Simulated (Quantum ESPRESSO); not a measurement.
**Magnetic state of CoS from several starts**

Does CoS prefer parallel or opposed moments, or none?

Method: LDA; plane waves with GBRV 1.5 LDA potentials, no spin-orbit coupling, in Quantum ESPRESSO 7.5.

## (1) The structure

The structure is tetragonal, space group P4/nmm (No. 129). The conventional cell has a = 3.623 Å, b = 3.623 Å, c = 5.013 Å, α = 90.00°, β = 90.00°, γ = 90.00°. Co has 4 S at 2.16 Å nearest. S has 4 Co at 2.16 Å nearest. Farther neighbours and most contacts between anions are not listed.

Structure file:

```cif
data_structure
_symmetry_space_group_name_H-M 'P4/nmm:1'
_symmetry_Int_Tables_number 129
_cell_length_a 3.6234
_cell_length_b 3.6234
_cell_length_c 5.0129
_cell_angle_alpha 90.000
_cell_angle_beta 90.000
_cell_angle_gamma 90.000
_cell_volume 65.81
loop_
_atom_site_label
_atom_site_type_symbol
_atom_site_symmetry_multiplicity
_atom_site_Wyckoff_symbol
_atom_site_fract_x
_atom_site_fract_y
_atom_site_fract_z
_atom_site_occupancy
Co1 Co 2 a 0.00000 0.00000 0.00000 1
S1 S 2 c 0.50000 0.00000 0.76509 1
```

The cell comes from Materials Project 2023-11-01, a database of computed structures, and need not be the stable phase.

## (2) Start 1: ferro ++

The signs are those of the starting moments on the seeded atoms, the atoms that are given a moment.

Contents of pw.in:

```
&CONTROL
  calculation = 'scf'
  prefix = 'pwscf'
  outdir = './tmp'
  pseudo_dir = './pseudo'
  disk_io = 'nowf'
/
&SYSTEM
  ibrav = 0
  celldm(1) = 8
  nat = 4
  ntyp = 2
  ecutwfc = 40
  ecutrho = 280
  nbnd = 35
  occupations = 'smearing'
  smearing = 'fd'
  degauss = 0.00734986
  nspin = 2
  starting_magnetization(1) = 0.1765
  starting_magnetization(2) = 0
/
&ELECTRONS
  conv_thr = 8d-09
  electron_maxstep = 150
  mixing_beta = 0.3
/
ATOMIC_SPECIES
Co     58.9332 co_lda_v1.2.uspp.F.UPF
S      32.0600 s_lda_v1.4.uspp.F.UPF
CELL_PARAMETERS alat
   0.8558983586559    0.0000000000000    0.0000000000000
   0.0000000000000    0.8558983586559    0.0000000000000
   0.0000000000000    0.0000000000000    1.1841226900734
ATOMIC_POSITIONS crystal
Co      0.0000000000    0.0000000000    0.0000000000
Co      0.5000000000    0.5000000000    0.0000000000
S       0.5000000000    0.0000000000    0.7650949000
S       0.0000000000    0.5000000000    0.2349051000
K_POINTS automatic
6 6 6 0 0 0
```

Command:

```bash
$ OMP_NUM_THREADS=1 mpirun -n 2 pw.x -nk 2 -in pw.in > pw.out
```

Log:

```text
Program PWSCF v.7.5 starts

     Message from routine setup:
     using ibrav=0 with symmetry is DISCOURAGED, use correct ibrav instead

     K-points division:     npool     =       2
     Subspace diagonalization in iterative solution of the eigenvalue problem:

     G-vector sticks info
     --------------------
     sticks:   dense  smooth     PW     G-vecs:    dense   smooth      PW
     Sum        1041     593    185                35107    15231    2637

     Using Slab Decomposition

     bravais-lattice index     =            0
     lattice parameter (alat)  =       8.0000  a.u.
     unit-cell volume          =     444.1310 (a.u.)^3
     number of atoms/cell      =            4
     number of atomic types    =            2
     number of electrons       =        46.00
     number of Kohn-Sham states=           35
     kinetic-energy cutoff     =      40.0000  Ry
     charge density cutoff     =     280.0000  Ry
     scf convergence threshold =      8.0E-09
     mixing beta               =       0.3000
     number of iterations used =            8  plain     mixing
     Exchange-correlation=  SLA  PZ   NOGX NOGC
                           (   1   1   0   0   0   0   0)

     celldm(1)=   8.000000  celldm(2)=   0.000000  celldm(3)=   0.000000
     celldm(4)=   0.000000  celldm(5)=   0.000000  celldm(6)=   0.000000

     crystal axes: (cart. coord. in units of alat)
               a(1) = (   0.855898   0.000000   0.000000 )
               a(2) = (   0.000000   0.855898   0.000000 )
               a(3) = (   0.000000   0.000000   1.184123 )

     reciprocal axes: (cart. coord. in units 2 pi/alat)
               b(1) = (  1.168363  0.000000  0.000000 )
               b(2) = (  0.000000  1.168363  0.000000 )
               b(3) = (  0.000000  0.000000  0.844507 )

     PseudoPot. # 1 for Co read from file:
     co_lda_v1.2.uspp.F.UPF
     Pseudo is Ultrasoft + core correction, Zval = 17.0
     Generated by new atomic code, or converted to UPF format
     Using radial grid of  863 points,  6 beta functions with:
                l(1) =   0
                l(2) =   0
                l(3) =   1
                l(4) =   1
                l(5) =   2
                l(6) =   2
     Q(r) pseudized with  8 coefficients,  rinner =    1.200   1.200   1.200
                                                       1.200   1.200

     PseudoPot. # 2 for S  read from file:
     s_lda_v1.4.uspp.F.UPF
     Pseudo is Ultrasoft + core correction, Zval =  6.0
     Generated by new atomic code, or converted to UPF format
     Using radial grid of  907 points,  6 beta functions with:
                l(1) =   0
                l(2) =   0
                l(3) =   1
                l(4) =   1
                l(5) =   2
                l(6) =   2
     Q(r) pseudized with  8 coefficients,  rinner =    1.300   1.300   1.300
                                                       1.300   1.300

     atomic species   valence    mass     pseudopotential
     Co               17.00    58.93320     Co( 1.00)
     S                 6.00    32.06000     S ( 1.00)

     Starting magnetic structure
     atomic species   magnetization
     Co              0.176
     S               0.000

     16 Sym. Ops., with inversion, found ( 8 have fractional translation)

   Cartesian axes

     site n.     atom                  positions (alat units)
         1        Co     tau(   1) = (   0.0000000   0.0000000   0.0000000  )
         2        Co     tau(   2) = (   0.4279492   0.4279492   0.0000000  )
         3        S      tau(   3) = (   0.4279492   0.0000000   0.9059662  )
         4        S      tau(   4) = (   0.0000000   0.4279492   0.2781565  )

     number of k points=    40  Fermi-Dirac smearing, width (Ry)=  0.0073
                       cart. coord. in units 2pi/alat
        k(    1) = (   0.0000000   0.0000000   0.0000000), wk =   0.0046296
        k(    2) = (   0.0000000   0.0000000   0.1407512), wk =   0.0092593
        k(    3) = (   0.0000000   0.0000000   0.2815024), wk =   0.0092593
        k(    4) = (   0.0000000   0.0000000  -0.4222535), wk =   0.0046296
        k(    5) = (   0.0000000   0.1947272   0.0000000), wk =   0.0185185
        [... 35 further k-points ...]

     Dense  grid:    35107 G-vectors     FFT dimensions: (  40,  40,  54)

     Smooth grid:    15231 G-vectors     FFT dimensions: (  30,  30,  40)

     Check: negative core charge=   -0.000024
     Generating pointlists ...
     new r_m :   0.2105 (alat units)  1.6843 (a.u.) for type    1
     new r_m :   0.2105 (alat units)  1.6843 (a.u.) for type    2

     Initial potential from superposition of free atoms

     starting charge      43.9999, renormalised to      46.0000
     Starting wfcs are   34 randomized atomic wfcs +    1 random wfcs

     Self-consistent Calculation

     iteration #  1     ecut=    40.00 Ry     beta= 0.30
     Davidson diagonalization with overlap
     ethr =  1.00E-02,  avg # of iterations =  6.3

     total energy              =    -636.78082200 Ry
     estimated scf accuracy    <      23.07792916 Ry

     total magnetization       =     2.26 Bohr mag/cell
     absolute magnetization    =     2.83 Bohr mag/cell

     iteration #  2     ecut=    40.00 Ry     beta= 0.30
     Davidson diagonalization with overlap
     ethr =  1.00E-02,  avg # of iterations =  3.0

     total energy              =    -643.08082520 Ry
     estimated scf accuracy    <      26.85029316 Ry

     total magnetization       =     0.31 Bohr mag/cell
     absolute magnetization    =     0.41 Bohr mag/cell

     iteration #  3     ecut=    40.00 Ry     beta= 0.30
     Davidson diagonalization with overlap
     ethr =  1.00E-02,  avg # of iterations =  2.0

     total energy              =    -644.79396999 Ry
     estimated scf accuracy    <       0.82904824 Ry

     total magnetization       =     1.81 Bohr mag/cell
     absolute magnetization    =     1.98 Bohr mag/cell

     [... further iterations left out ...]

     iteration # 12     ecut=    40.00 Ry     beta= 0.30
     Davidson diagonalization with overlap
     ethr =  3.06E-07,  avg # of iterations =  1.5

     total energy              =    -645.01144615 Ry
     estimated scf accuracy    <       0.00000204 Ry

     total magnetization       =     0.80 Bohr mag/cell
     absolute magnetization    =     0.82 Bohr mag/cell

     iteration # 13     ecut=    40.00 Ry     beta= 0.30
     Davidson diagonalization with overlap
     ethr =  4.44E-09,  avg # of iterations =  4.0

     total energy              =    -645.01144679 Ry
     estimated scf accuracy    <       0.00000047 Ry

     total magnetization       =     0.80 Bohr mag/cell
     absolute magnetization    =     0.82 Bohr mag/cell

     iteration # 14     ecut=    40.00 Ry     beta= 0.30
     Davidson diagonalization with overlap
     ethr =  1.02E-09,  avg # of iterations =  2.1

     total energy              =    -645.01144700 Ry
     estimated scf accuracy    <       0.00000012 Ry

     total magnetization       =     0.80 Bohr mag/cell
     absolute magnetization    =     0.82 Bohr mag/cell

     iteration # 15     ecut=    40.00 Ry     beta= 0.30
     Davidson diagonalization with overlap
     ethr =  2.50E-10,  avg # of iterations =  2.3

     Magnetic moment per site  (integrated on atomic sphere of radius R)
     atom   1 (R=0.211)  charge= 14.9505  magn=  0.3613
     atom   2 (R=0.211)  charge= 14.9505  magn=  0.3613
     atom   3 (R=0.211)  charge=  3.4167  magn=  0.0172
     atom   4 (R=0.211)  charge=  3.4167  magn=  0.0172

     End of self-consistent calculation

     [... lines left out ...]
     the Fermi energy is     9.6167 ev

!    total energy              =    -645.01144711 Ry
     estimated scf accuracy    <          4.4E-09 Ry
     smearing contrib. (-TS)   =      -0.00906497 Ry
     internal energy E=F+TS    =    -645.00238214 Ry

     The total energy is F=E-TS. E is the sum of the following terms:
     one-electron contribution =    -595.10894761 Ry
     hartree contribution      =     315.09747867 Ry
     xc contribution           =     -81.45864043 Ry
     ewald contribution        =    -283.53227277 Ry

     total magnetization       =     0.79 Bohr mag/cell
     absolute magnetization    =     0.82 Bohr mag/cell

     convergence has been achieved in  15 iterations

=------------------------------------------------------------------------------=
   JOB DONE.
=------------------------------------------------------------------------------=
```

It took 56 s on 2 MPI ranks of Arm Neoverse V2, shared host; peak memory 0.24 GiB; 1.9 min of CPU time.

Spin moment in the atom's sphere by atom:

```csv
atom,spin moment in the atom's sphere (μB)
Co1,0.361
Co2,0.361
S3,0.017
S4,0.017
```

Read from the output:

| Quantity | Value |
| --- | --- |
| smearing term TS | 0.1233 eV |
| magnetization | 0.795 μB |
| absolute magnetization | 0.815 μB |
| final state | ferromagnetic |

## (3) Start 2: antiferro q=(1/2,1/2,0) +−+−

The cell is doubled to 8 atoms to hold this order. The wavevector q is in fractions of the reciprocal vectors of the crystal's primitive cell, as the cells of these inputs are built from it; moments change sign between cells as cos(2π q·R).

Contents of pw.in:

```
&CONTROL
  calculation = 'scf'
  prefix = 'pwscf'
  outdir = './tmp'
  pseudo_dir = './pseudo'
  disk_io = 'nowf'
/
&SYSTEM
  ibrav = 0
  celldm(1) = 8
  nat = 8
  ntyp = 3
  ecutwfc = 40
  ecutrho = 280
  nbnd = 59
  occupations = 'smearing'
  smearing = 'fd'
  degauss = 0.00734986
  nspin = 2
  starting_magnetization(1) = 0.1765
  starting_magnetization(2) = -0.1765
  starting_magnetization(3) = 0
/
&ELECTRONS
  conv_thr = 1.6d-08
  electron_maxstep = 150
  mixing_beta = 0.3
/
ATOMIC_SPECIES
Co1    58.9332 co_lda_v1.2.uspp.F.UPF
Co2    58.9332 co_lda_v1.2.uspp.F.UPF
S      32.0600 s_lda_v1.4.uspp.F.UPF
CELL_PARAMETERS alat
   1.7117967173119    0.0000000000000    0.0000000000000
   0.8558983586559    0.8558983586559    0.0000000000000
   0.0000000000000    0.0000000000000    1.1841226900734
ATOMIC_POSITIONS crystal
Co1     0.0000000000    0.0000000000    0.0000000000
Co2     0.5000000000    0.0000000000    0.0000000000
Co1     0.0000000000    0.5000000000    0.0000000000
Co2     0.5000000000    0.5000000000    0.0000000000
S       0.2500000000    0.0000000000    0.7650949000
S       0.7500000000    0.0000000000    0.7650949000
S       0.7500000000    0.5000000000    0.2349051000
S       0.2500000000    0.5000000000    0.2349051000
K_POINTS automatic
3 6 6 0 0 0
```

Log:

```text
[banner, memory and clock lines left out]
Program PWSCF v.7.5 starts

     Message from routine setup:
     using ibrav=0 with symmetry is DISCOURAGED, use correct ibrav instead

     bravais-lattice index     =            0
     lattice parameter (alat)  =       8.0000  a.u.
     unit-cell volume          =     888.2619 (a.u.)^3
     number of atoms/cell      =            8
     number of atomic types    =            3
     number of electrons       =        92.00
     number of Kohn-Sham states=           59
     kinetic-energy cutoff     =      40.0000  Ry
     charge density cutoff     =     280.0000  Ry
     scf convergence threshold =      1.6E-08
     mixing beta               =       0.3000
     number of iterations used =            8  plain     mixing
     Exchange-correlation=  SLA  PZ   NOGX NOGC
                           (   1   1   0   0   0   0   0)

     celldm(1)=   8.000000  celldm(2)=   0.000000  celldm(3)=   0.000000
     celldm(4)=   0.000000  celldm(5)=   0.000000  celldm(6)=   0.000000

     crystal axes: (cart. coord. in units of alat)
               a(1) = (   1.711797   0.000000   0.000000 )
               a(2) = (   0.855898   0.855898   0.000000 )
               a(3) = (   0.000000   0.000000   1.184123 )

     reciprocal axes: (cart. coord. in units 2 pi/alat)
               b(1) = (  0.584182 -0.584182  0.000000 )
               b(2) = (  0.000000  1.168363  0.000000 )
               b(3) = (  0.000000  0.000000  0.844507 )

     PseudoPot. # 1 for Co read from file:
     co_lda_v1.2.uspp.F.UPF
     Pseudo is Ultrasoft + core correction, Zval = 17.0

     PseudoPot. # 2 for Co read from file:
     co_lda_v1.2.uspp.F.UPF
     Pseudo is Ultrasoft + core correction, Zval = 17.0

     PseudoPot. # 3 for S  read from file:
     s_lda_v1.4.uspp.F.UPF
     Pseudo is Ultrasoft + core correction, Zval =  6.0

     atomic species   valence    mass     pseudopotential
     Co1              17.00    58.93320     Co( 1.00)
     Co2              17.00    58.93320     Co( 1.00)
     S                 6.00    32.06000     S ( 1.00)

     Starting magnetic structure
     atomic species   magnetization
     Co1             0.176
     Co2            -0.176
     S               0.000

      8 Sym. Ops., with inversion, found ( 4 have fractional translation)

   Cartesian axes

     site n.     atom                  positions (alat units)
         1        Co1    tau(   1) = (   0.0000000   0.0000000   0.0000000  )
         2        Co2    tau(   2) = (   0.8558984   0.0000000   0.0000000  )
         3        Co1    tau(   3) = (   0.4279492   0.4279492   0.0000000  )
         4        Co2    tau(   4) = (   1.2838475   0.4279492   0.0000000  )
         5        S      tau(   5) = (   0.4279492   0.0000000   0.9059662  )
         6        S      tau(   6) = (   1.2838475   0.0000000   0.9059662  )
         7        S      tau(   7) = (   1.7117967   0.4279492   0.2781565  )
         8        S      tau(   8) = (   0.8558984   0.4279492   0.2781565  )

     number of k points=    32  Fermi-Dirac smearing, width (Ry)=  0.0073
                       cart. coord. in units 2pi/alat
        k(    1) = (   0.0000000   0.0000000   0.0000000), wk =   0.0092593
        k(    2) = (   0.0000000   0.0000000   0.1407512), wk =   0.0185185
        k(    3) = (   0.0000000   0.0000000   0.2815024), wk =   0.0185185
        k(    4) = (   0.0000000   0.0000000  -0.4222535), wk =   0.0092593
        k(    5) = (   0.0000000   0.1947272   0.0000000), wk =   0.0370370
        [... 27 further k-points ...]

     Dense  grid:    70247 G-vectors     FFT dimensions: (  75,  54,  54)

     Smooth grid:    30415 G-vectors     FFT dimensions: (  60,  40,  40)

     Check: negative core charge=   -0.000024
     Generating pointlists ...
     new r_m :   0.2105 (alat units)  1.6843 (a.u.) for type    1
     new r_m :   0.2105 (alat units)  1.6843 (a.u.) for type    2
     new r_m :   0.2105 (alat units)  1.6843 (a.u.) for type    3

     Initial potential from superposition of free atoms

     starting charge      87.9998, renormalised to      92.0000
     Starting wfcs are   68 randomized atomic wfcs

     Self-consistent Calculation

     iteration #  1     ecut=    40.00 Ry     beta= 0.30
     Davidson diagonalization with overlap
     ethr =  1.00E-02,  avg # of iterations =  5.0

     total energy              =   -1275.92746636 Ry
     estimated scf accuracy    <      40.88683616 Ry

     total magnetization       =     0.01 Bohr mag/cell
     absolute magnetization    =     6.82 Bohr mag/cell

     iteration #  2     ecut=    40.00 Ry     beta= 0.30
     Davidson diagonalization with overlap
     ethr =  1.00E-02,  avg # of iterations =  3.4

     total energy              =   -1286.10229717 Ry
     estimated scf accuracy    <      47.27435632 Ry

     total magnetization       =    -0.00 Bohr mag/cell
     absolute magnetization    =     0.88 Bohr mag/cell

     [... further iterations left out ...]

     iteration # 23     ecut=    40.00 Ry     beta= 0.30
     Davidson diagonalization with overlap
     ethr =  5.82E-11,  avg # of iterations =  2.8

     total energy              =   -1290.02195934 Ry
     estimated scf accuracy    <       0.00000003 Ry

     total magnetization       =    -0.01 Bohr mag/cell
     absolute magnetization    =     0.01 Bohr mag/cell

     iteration # 24     ecut=    40.00 Ry     beta= 0.30
     Davidson diagonalization with overlap
     ethr =  3.70E-11,  avg # of iterations =  4.3

     Magnetic moment per site  (integrated on atomic sphere of radius R)
     atom   1 (R=0.211)  charge= 14.9530  magn= -0.0001
     atom   2 (R=0.211)  charge= 14.9529  magn= -0.0006
     atom   3 (R=0.211)  charge= 14.9530  magn= -0.0001
     atom   4 (R=0.211)  charge= 14.9529  magn= -0.0006
     atom   5 (R=0.211)  charge=  3.4156  magn= -0.0000
     atom   6 (R=0.211)  charge=  3.4156  magn= -0.0000
     atom   7 (R=0.211)  charge=  3.4156  magn= -0.0000
     atom   8 (R=0.211)  charge=  3.4156  magn= -0.0000

     End of self-consistent calculation

     [... lines left out ...]
     the Fermi energy is     9.6385 ev

!    total energy              =   -1290.02195969 Ry
     estimated scf accuracy    <          6.5E-09 Ry
     smearing contrib. (-TS)   =      -0.02382987 Ry
     internal energy E=F+TS    =   -1289.99812982 Ry

     The total energy is F=E-TS. E is the sum of the following terms:
     one-electron contribution =   -1190.25892770 Ry
     hartree contribution      =     630.23039857 Ry
     xc contribution           =    -162.90505515 Ry
     ewald contribution        =    -567.06454554 Ry

     total magnetization       =    -0.00 Bohr mag/cell
     absolute magnetization    =     0.00 Bohr mag/cell

     convergence has been achieved in  24 iterations
```

The job ended after 5.8 min (2 MPI ranks; peak memory 0.65 GiB; 12 min of CPU time).

Spin moment in the atom's sphere by atom:

```csv
atom,spin moment in the atom's sphere (μB)
Co1,-0.0001
Co2,-0.0006
Co3,-0.0001
Co4,-0.0006
S5,0.0000
S6,0.0000
S7,0.0000
S8,0.0000
```

Numbers from this step:

```
smearing term TS       : 0.3242 eV
magnetization          : 0 μB
absolute magnetization : 0 μB
final state            : non-magnetic
```

(Continued in part 2 of 2.)

[Logs and program files are shortened in this print: banners, set-up blocks, solver, clock and traceback lines can be left out without a mark of their own.]

[Logs are printed without paths, hosts, clocks, repeated set-up lines and the standing remarks that a program may print on its own settings, such as how far it seeks lower states.]

[Hosts, paths, dates, database ids (printed as entryN), source tags and the programs' standing remarks are cut or masked in the printed files.]

[Where a cell is said to come from a database of computed structures, the database is the Materials Project.]
